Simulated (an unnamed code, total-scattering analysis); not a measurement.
# Reading the total scattering of a disordered sample

The sample: BeF2 (Be 33.3, F 66.7 atom %) at 1920 K, fixed volume (mean pressure 1.9 GPa), ρ₀ = 0.0749 Å⁻³. The data come from ab initio molecular dynamics with the unnamed code (PBE, plane waves, PAW set soft_1, Nose-Hoover chain, no spin, fixed volume). The average runs over 1.06 ps of 72 atoms, so shells between rare elements are rough. Mean temperature 1928 K, largest m.s.d. 2.78 Å², energy drift +60 meV an atom (last third less first, no steady trend); the first quarter of the run is discarded. Preparation: a classical melt of SiO2 with the elements renamed and the cell rescaled, then 0.4 ps at 1920 K with a cheaper basis and a friction of 10 ps⁻¹ (mean temperature of the first stage 1713 K), too short to forget the start in full. So short a stretch relaxes bonds and nearest shells but still remembers its start. It is a liquid as far as so short a run tells.

The totals are in Faber–Ziman form. Below 4 Å⁻¹ the partials are summed on the cell's own reciprocal vectors (from 0.64 Å⁻¹) and folded with a Gaussian of σ = 0.14 Å⁻¹; above it they are transforms of g(r) out to 6.7 Å, tapered over the last 40 %. The fold lowers sharp peaks, and with so few vectors their positions are good to about 0.1 Å⁻¹. X-rays take neutral-atom form factors, neutrons coherent lengths (Be 7.79, F 5.654 fm). G(r) = 4πrρ₀[g(r) − 1] carries the resolution of a Lorch-windowed transform up to 20 Å⁻¹. The patterns are simulated, not measured. The cell is small: beyond half the box only the part of each shell inside it is counted, and low-Q values rest on few vectors.

| Q (Å⁻¹) | X-ray | neutron |
| --- | --- | --- |
| 0.6 | 0.07 | 0.18 |
| 0.9 | 0.18 | 0.34 |
| 1.2 | 0.37 | 0.66 |
| 1.5 | 0.65 | 1.15 |
| 1.8 | 0.58 | 1.12 |
| 2.1 | 0.47 | 0.86 |
| 2.4 | 0.62 | 0.73 |
| 2.7 | 1.30 | 0.71 |
| 3.0 | 1.47 | 0.75 |
| 3.3 | 1.06 | 0.77 |
| 3.6 | 0.82 | 0.76 |
| 3.9 | 0.74 | 0.81 |
| 4.2 | 0.78 | 0.93 |
| 4.5 | 0.91 | 1.12 |
| 4.8 | 1.10 | 1.30 |
| 5.1 | 1.29 | 1.37 |
| 5.4 | 1.31 | 1.28 |
| 5.7 | 1.17 | 1.09 |
| 6.0 | 0.99 | 0.94 |
| 6.3 | 0.87 | 0.87 |
| 6.6 | 0.84 | 0.85 |
| 6.9 | 0.85 | 0.85 |
| 7.2 | 0.89 | 0.87 |
| 7.5 | 0.96 | 0.91 |
| 7.8 | 1.02 | 0.98 |
| 8.1 | 1.06 | 1.03 |
| 8.4 | 1.06 | 1.06 |
| 8.7 | 1.04 | 1.08 |
| 9.0 | 1.03 | 1.07 |
| 9.3 | 1.02 | 1.06 |
| 9.6 | 1.02 | 1.04 |
| 9.9 | 1.02 | 1.02 |
| 10.2 | 1.01 | 1.00 |
| 10.5 | 0.99 | 0.97 |
| 10.8 | 0.98 | 0.96 |
| 11.1 | 0.97 | 0.95 |
| 11.4 | 0.97 | 0.96 |
| 11.7 | 0.97 | 0.97 |
| 12.0 | 0.98 | 0.98 |

G(r):

| r (Å) | X-ray | neutron |
| --- | --- | --- |
| 1.0 | -0.94 | -0.92 |
| 1.1 | -1.14 | -1.03 |
| 1.2 | -1.19 | -0.96 |
| 1.3 | -0.83 | -0.28 |
| 1.4 | -0.05 | 1.09 |
| 1.5 | 0.62 | 2.28 |
| 1.6 | 0.58 | 2.27 |
| 1.7 | -0.10 | 1.22 |
| 1.8 | -0.92 | -0.04 |
| 1.9 | -1.44 | -0.90 |
| 2.0 | -1.57 | -1.34 |
| 2.1 | -1.41 | -1.50 |
| 2.2 | -0.89 | -1.39 |
| 2.3 | -0.05 | -1.02 |
| 2.4 | 0.93 | -0.52 |
| 2.5 | 1.69 | -0.06 |
| 2.6 | 1.92 | 0.21 |
| 2.7 | 1.66 | 0.27 |
| 2.8 | 1.10 | 0.20 |
| 2.9 | 0.47 | 0.06 |
| 3.0 | -0.05 | -0.10 |
| 3.1 | -0.44 | -0.29 |
| 3.2 | -0.69 | -0.48 |
| 3.3 | -0.82 | -0.59 |
| 3.4 | -0.85 | -0.59 |
| 3.5 | -0.82 | -0.49 |
| 3.6 | -0.72 | -0.31 |
| 3.7 | -0.57 | -0.09 |
| 3.8 | -0.39 | 0.16 |
| 3.9 | -0.25 | 0.37 |
| 4.0 | -0.13 | 0.49 |
| 4.1 | -0.06 | 0.48 |
| 4.2 | -0.02 | 0.39 |
| 4.3 | 0.03 | 0.28 |
| 4.4 | 0.16 | 0.23 |
| 4.5 | 0.35 | 0.22 |
| 4.6 | 0.51 | 0.22 |
| 4.7 | 0.64 | 0.23 |
| 4.8 | 0.73 | 0.26 |
| 4.9 | 0.81 | 0.31 |
| 5.0 | 0.80 | 0.34 |
| 5.1 | 0.69 | 0.30 |
| 5.2 | 0.47 | 0.22 |
| 5.3 | 0.22 | 0.14 |
| 5.4 | 0.01 | 0.07 |
| 5.5 | -0.20 | -0.01 |
| 5.6 | -0.38 | -0.10 |
| 5.7 | -0.48 | -0.15 |
| 5.8 | -0.49 | -0.12 |
| 5.9 | -0.46 | -0.08 |
| 6.0 | -0.43 | -0.10 |

Q: Assign the low-r maxima. Which coordination numbers can be read off, and what are they?

Each pair enters with the weight ci cj fi fj (2 − δij)/⟨f⟩², taking f = Z for X-rays at Q = 0: F–F 0.67 / 0.35; Be–F 0.30 / 0.48; Be–Be 0.03 / 0.17 (X-ray / neutron).

| radiation | maximum (Å) | G (Å⁻²) | pairs that make it (share of the curvature of G, each pair at the same resolution) |
| --- | --- | --- | --- |
| X-ray | 1.55 | 0.71 | Be–F 100 % |
| X-ray | 2.59 | 1.93 | F–F 100 % |
| neutron | 1.55 | 2.46 | Be–F 100 % |
| neutron | 2.68 | 0.28 | F–F 100 % |
| neutron | 4.04 | 0.50 | Be–F 96 % |

The first neutron peak is mostly one pair, so its area estimates the neighbours: ∫ r [G + 4πρ₀r] dr from 1.08 to 2.08 Å is 2.70, and times c(F)/weight = 0.667/0.483 gives 3.7 F around each Be; the count from the coordinates is 3.87.

From the coordinates:

| pair | first peak (Å) | g there | first minimum (Å) | g there | neighbours |
| --- | --- | --- | --- | --- | --- |
| Be–F | 1.53 | 6.9 | 2.42 | 0.13 | 3.9 F per Be, 1.9 Be per F |
| F–F | 2.53 | 2.6 | 3.56 | 0.67 | 8.8 |
| Be–Be | 2.95 | 2.3 | 3.62 | 0.43 | 3.9 |

Bonded neighbours (only these pairs count: cutoffs Be–F 2.42 Å): Be: 3 18 %, 4 78 %, 5 3.9 %; F: 1 9.3 %, 2 88 %, 3 2.4 %. F–Be–F peak at 106° and Be–F–Be peak at 140°. These counts come from 15 frames.

Unlike atoms are nearest: the pair functions peak at 1.53 Å (Be–F) and 2.53 Å (F–F). The ratio of these peaks, 1.65 (±0.04), compares with 1.73 for a triangle, 1.63 for a tetrahedron and 1.41 for an octahedron, and Be has 3.9 anions. The weights that differ most between the probes (X-ray, neutron): F–F 0.67 and 0.35, Be–F 0.30 and 0.48 and Be–Be 0.03 and 0.17.

Wall times in the study that this comes from, which may hold more runs than are used here (unnamed code, PBE, BeF2, 72 atoms, k-mesh 1×1×1), all on 4 threads of Arm Neoverse V1, shared host:

| run | cutoff | wall time |
| --- | --- | --- |
| dynamics of 249 steps | 320 eV | 15 min |
| dynamics of 941 steps | 420 eV | 79 min |
